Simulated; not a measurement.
**Cu(111) / 2 layers Ni(111) / Cu(111): conductance against the energy step**

Wanted: the least effort in the energy step that serves for the transmission of Cu(111) / 2 layers Ni(111) / Cu(111).

Program: an electronic-structure code. Level of theory: plane-wave DFT, PBE, PAW files, collinear spin; ballistic transport by layer matching (Landauer), zero bias. Results are calculated unless marked as measured.

This is a report of a sequence of runs, with most program output left out.

## 1. Set-up

The cell holds 12 atoms: 10 Cu and 2 Ni. Cell: a = 2.556 Å, b = 2.556 Å, c = 24.738 Å, α = 90.0°, β = 90.0°, γ = 120.0°. It derives from Cu and Ni. Regions: lead, 10 atoms (10 Cu); films, 2 atoms (2 Ni). The structure is stacked along c, and the current runs across the ab planes.

## 2. Rung 1

This rung of a ladder sets the energy step to 0.038 eV. Energies from -0.27 to 0.27 eV in steps of 0.038 eV cover the slope of the Fermi function at 300 K, so the program can form a conductance.

The input, input.yaml:

```yaml
crystal:
  lattice:
    - [2.5561627297, 0.0, 0.0]
    - [-1.2780813649, 2.2137018601, 0.0]
    - [0.0, 0.0, 24.7379448128]
  atoms:
    - { symbol: Cu, position: [0.0, 0.0, 0.0421841455] }
    - { symbol: Cu, position: [0.3333333333, 0.6666666667, 0.1265524366] }
    - { symbol: Cu, position: [0.6666666667, 0.3333333333, 0.2109207277] }
    - { symbol: Cu, position: [0.0, 0.0, 0.2952890188] }
    - { symbol: Ni, position: [0.3333333333, 0.6666666667, 0.3765524366], spin: 1.0 }
    - { symbol: Ni, position: [0.6666666667, 0.3333333333, 0.4547109812], spin: 1.0 }
    - { symbol: Cu, position: [0.0, 0.0, 0.535974399] }
    - { symbol: Cu, position: [0.3333333333, 0.6666666667, 0.6203426901] }
    - { symbol: Cu, position: [0.6666666667, 0.3333333333, 0.7047109812] }
    - { symbol: Cu, position: [0.0, 0.0, 0.7890792723] }
    - { symbol: Cu, position: [0.3333333333, 0.6666666667, 0.8734475634] }
    - { symbol: Cu, position: [0.6666666667, 0.3333333333, 0.9578158545] }
magnetization:
  spin_polarized: true
kpoints:
  mp_grid: { grid: [14, 14, 1] }
hamiltonian:
  xc: pbe
scf:
  occupations: { method: fermi_dirac, width: 0.1 }
output:
  transmission:
    leads: [[0, 1]]
    kmesh: [22, 22]
    e_range: [-0.27, 0.27]
    de: 0.038
```

Started as:

```
$ dft run input.yaml --threads 4 --pin off --max-ram 8192MiB --backend cpu --events-out ev --progress --plain --runs-dir out
```

It took 79 s on 4 threads of Arm Neoverse V1, shared host; peak memory 1.2 GiB; 5 min of CPU time.

This step gave:

| Item | Value |
| --- | --- |
| free energy | -77931.1754 eV |
| energy at zero smearing | -77931.0581 eV |
| Fermi energy | 16.93 eV |
| magnetization | 0.7625 μB |
| absolute magnetization | 0.9337 μB |
| cell area | 5.659 Å² |
| step of the lead's potential | 3.2 meV |
| ballistic conductance of the lead | 1.08e15 S/m² |
| estimated errors of the lead's conductance | 0, 5.5, 0 % (band edges, k-mesh, distance from neutral) |
| lead conductance per cell | 0.7887 G₀ |
| conductance of the junction | 7.85e14 S/m² |
| junction conductance per cell | 0.5732 G₀ |
| estimated errors of the junction's conductance | 0.4, 0, 2.8, 1.4, 0.1 % (energy step, band edges, k-mesh, leads' steps, distance from neutral) |
| area resistance that the stack adds (contact term taken off, spin by spin) | 0.3103 fΩ m² |

Per spin. Table of transmission, zone mean by energy, zero at the Fermi level:

```csv
energy (eV),T up,T down
-0.270,0.585,0.589
-0.232,0.595,0.633
-0.194,0.599,0.613
-0.156,0.592,0.576
-0.118,0.593,0.528
-0.080,0.621,0.492
-0.042,0.632,0.484
-0.004,0.636,0.514
0.034,0.638,0.522
0.072,0.642,0.521
0.110,0.644,0.517
0.148,0.644,0.536
0.186,0.643,0.548
0.224,0.644,0.554
0.262,0.648,0.555
```

Per spin. The open channels, zone mean, lead up = lead down by energy, zero at the Fermi level:

```csv
energy (eV),"open channels, zone mean, lead up = lead down"
-0.270,0.800
-0.232,0.800
-0.194,0.800
-0.156,0.800
-0.118,0.800
-0.080,0.800
-0.042,0.787
-0.004,0.787
0.034,0.787
0.072,0.787
0.110,0.787
0.148,0.787
0.186,0.787
0.224,0.812
0.262,0.812
```

Transmission over k1 and k2. At -0.0040 eV from the Fermi level (the log's summary may quote the solved energy on the other side of it), spin up.

Ten even steps from '_' (0.00) to '@' (1.00):
```
@@@@@@@@**==--==**@@@@@@@@..______________..
==@@++@@@@@@@@@@@@@@@@++@@==________________
..@@@@@@@@@@@@@@@@@@@@@@@@@@..______________
__**@@@@@@@@@@@@@@@@@@@@@@@@**______________
__==@@@@@@@@@@@@@@@@@@@@@@@@@@==____________
__--@@@@@@@@@@@@@@@@@@@@@@@@@@@@--__________
__==@@@@@@@@@@@@@@@@@@@@@@@@@@@@@@==________
..**@@@@@@@@@@@@##****##@@@@@@@@@@@@**..____
==@@@@@@@@@@@@@@**______**@@@@@@@@@@@@@@==..
@@@@@@@@@@@@@@@@**________**@@@@@@@@@@@@@@@@
@@@@++@@@@@@@@@@##__________##@@@@@@@@@@++@@
@@@@@@@@@@@@@@@@@@**________**@@@@@@@@@@@@@@
==..==@@@@@@@@@@@@@@**______**@@@@@@@@@@@@@@
..____..**@@@@@@@@@@@@##****##@@@@@@@@@@@@**
__________==@@@@@@@@@@@@@@@@@@@@@@@@@@@@@@==
____________--@@@@@@@@@@@@@@@@@@@@@@@@@@@@--
______________==@@@@@@@@@@@@@@@@@@@@@@@@@@==
________________**@@@@@@@@@@@@@@@@@@@@@@@@**
..______________..@@@@@@@@@@@@@@@@@@@@@@@@@@
==________________==@@++@@@@@@@@@@@@@@@@++@@
@@..______________..@@@@@@@@**==--==**@@@@@@
@@@@==..________..==@@@@@@==..________..==@@
```
Columns: k1 (b1) from -0.5 to 0.455; rows upwards: k2 (b2) from -0.5 to 0.455.

The lead's potential steps by 3.2 meV from period to period, small in itself. The program estimates the junction's conductance to 2.8 % from the k-mesh, 0.1 % from the leads' distance from neutral and 1.4 % from their steps.

By hand: 1/G − 1/G_lead = 1/0.7849 − 1/1.08 = 0.348 fΩ m² with G in 10¹⁵ S/m²; the program, which takes the two spins apart, gives 0.310.

## 3. Rung 2

This rung of a ladder sets the energy step to 0.026 eV.

input.yaml, as its differences from that of step 2:

```diff
@@ -31,2 +31,2 @@
     e_range: [-0.27, 0.27]
-    de: 0.038
+    de: 0.026
```

The job ended after 86 s (4 threads; peak memory 1.2 GiB; 5.4 min of CPU time).

Numbers from this step:

```yaml
estimated_errors_of_the_junction_s_conductance: 0.3, 0, 2.8, 1.5, 0.1 % (energy step, band edges, k-mesh, leads' steps, distance from neutral)
```

The conductance of the junction is 7.8e14 S/m², 0.0064 % over the 7.8e14 S/m² of the last finished run, within the error estimates, leads' steps apart, of 2.8 and 2.8 %.

## 4. Rung 3

This rung of a ladder sets the energy step to 0.013 eV.

input.yaml, as its differences from that of step 3:

```diff
@@ -31,2 +31,2 @@
     e_range: [-0.27, 0.27]
-    de: 0.026
+    de: 0.013
```

Run time: 1.9 min. Hardware: 4 threads; peak memory 1.2 GiB.

Numbers from this step:

* junction conductance per cell: 0.5733 G₀
* estimated errors of the junction's conductance: 0, 0, 2.8, 1.6, 0.1 % (energy step, band edges, k-mesh, leads' steps, distance from neutral)
* area resistance that the stack adds (contact term taken off, spin by spin): 0.3102 fΩ m²

The conductance of the junction is 7.8e14 S/m², 0.0038 % over the 7.8e14 S/m² of the last finished run, within the error estimates, leads' steps apart, of 2.8 and 2.8 %.

## 5. Rung 4

This rung of a ladder sets the energy step to 0.0065 eV.

input.yaml, as its differences from that of step 4:

```diff
@@ -31,2 +31,2 @@
     e_range: [-0.27, 0.27]
-    de: 0.013
+    de: 0.0065
```

The job ended after 2.7 min (4 threads; peak memory 1.2 GiB).

Numbers from this step:

```
junction conductance per cell                                              : 0.5732 G₀
area resistance that the stack adds (contact term taken off, spin by spin) : 0.3103 fΩ m²
```

Per spin. Table of transmission, zone mean by energy, zero at the Fermi level:

```csv
energy (eV),T up,T down
-0.270,0.585,0.589
-0.251,0.591,0.612
-0.231,0.596,0.634
-0.211,0.599,0.622
-0.199,0.599,0.616
-0.179,0.598,0.603
-0.160,0.593,0.580
-0.140,0.588,0.555
-0.120,0.592,0.531
-0.101,0.607,0.510
-0.082,0.620,0.494
-0.069,0.626,0.485
-0.049,0.631,0.484
-0.029,0.634,0.493
-0.010,0.636,0.515
0.003,0.636,0.525
0.009,0.637,0.525
0.029,0.638,0.524
0.049,0.639,0.520
0.068,0.641,0.522
0.081,0.642,0.520
0.101,0.644,0.517
0.120,0.644,0.517
0.140,0.644,0.544
0.159,0.644,0.538
0.178,0.643,0.545
0.198,0.643,0.551
0.211,0.643,0.554
0.231,0.644,0.554
0.250,0.646,0.553
0.270,0.650,0.557
```

The conductance of the junction is 7.8e14 S/m², 0.0025 % under the 7.8e14 S/m² of the last finished run, within the error estimates, leads' steps apart, of 2.8 and 2.8 %.

## 6. Cost and result by level

Times are for 4 threads of Arm Neoverse V1, shared host. The runs compared:

```csv
no.,rung (eV),conductance of the junction (S/m²),"area resistance that the stack adds (contact term taken off, spin by spin) (fΩ m²)",time,memory (GiB)
1,0.0065,7.85e14,0.3103,2.7 min,1.2
2,0.013,7.85e14,0.3102,1.9 min,1.2
3,0.026,7.85e14,0.3103,86 s,1.2
4,0.038,7.85e14,0.3103,79 s,1.2
```

The runs together, line t_junction_0_up. The t_junction_0_up by energy, zero at the Fermi level:

```csv
energy (eV),0.0065,0.013,0.026,0.038
-0.25050,0.591,0.591,0.591,0.590
-0.22450,0.597,0.597,0.597,0.596
-0.19850,0.599,0.599,0.599,0.599
-0.17250,0.596,0.596,0.596,0.595
-0.15300,0.591,0.591,0.591,0.592
-0.12700,0.589,0.589,0.592,0.593
-0.10100,0.607,0.607,0.606,0.606
-0.07500,0.624,0.624,0.622,0.623
-0.04900,0.631,0.631,0.631,0.630
-0.02300,0.635,0.635,0.635,0.634
0.00300,0.636,0.636,0.636,0.636
0.02250,0.637,0.637,0.637,0.637
0.04850,0.639,0.639,0.639,0.639
0.07450,0.642,0.642,0.642,0.642
0.10050,0.644,0.644,0.644,0.643
0.12650,0.644,0.644,0.644,0.644
0.15250,0.644,0.644,0.644,0.644
0.17200,0.643,0.643,0.643,0.643
0.19800,0.643,0.643,0.643,0.643
0.22400,0.644,0.644,0.644,0.644
0.25000,0.646,0.646,0.646,0.647
```

## 7. Results

```yaml
conductance_energy_step_0p038: 0.7849×10¹⁵ S/m²
conductance_energy_step_0p026: 0.7849×10¹⁵ S/m²
conductance_energy_step_0p013: 0.7849×10¹⁵ S/m²
conductance_energy_step_0p0065: 0.7849×10¹⁵ S/m²
```

What this shows: Over the ladder the conductance spans 0.010 %. Distance from the last rung (0.0065, 2.7 min): 0.038: 0.0076 % in 79 s; 0.026: 0.0013 % in 86 s; 0.013: 0.0025 % in 1.9 min. From 0.038 on, every rung lies within 2 % of the last, at 49 % of its time. The area resistance, a difference of two terms and so more sensitive, spans 0.310 to 0.310 fΩ m² over the rungs at advised settings. The last rung is a reference, not a proven limit, and errors from the settings that all rungs share don't show in this ladder. One magnetic start was tried, and the two spins conduct in parallel without mixing. Ni(111) is stretched by 2.6 % in plane to fit Cu(111), at its own atomic volume.

[Logs are printed without paths, hosts, clocks, repeated set-up lines and the standing remarks that a program may print on its own settings, such as how far it seeks lower states.]

[Hosts, paths, dates, database ids (printed as entryN), source tags and the programs' standing remarks are cut or masked in the printed files.]
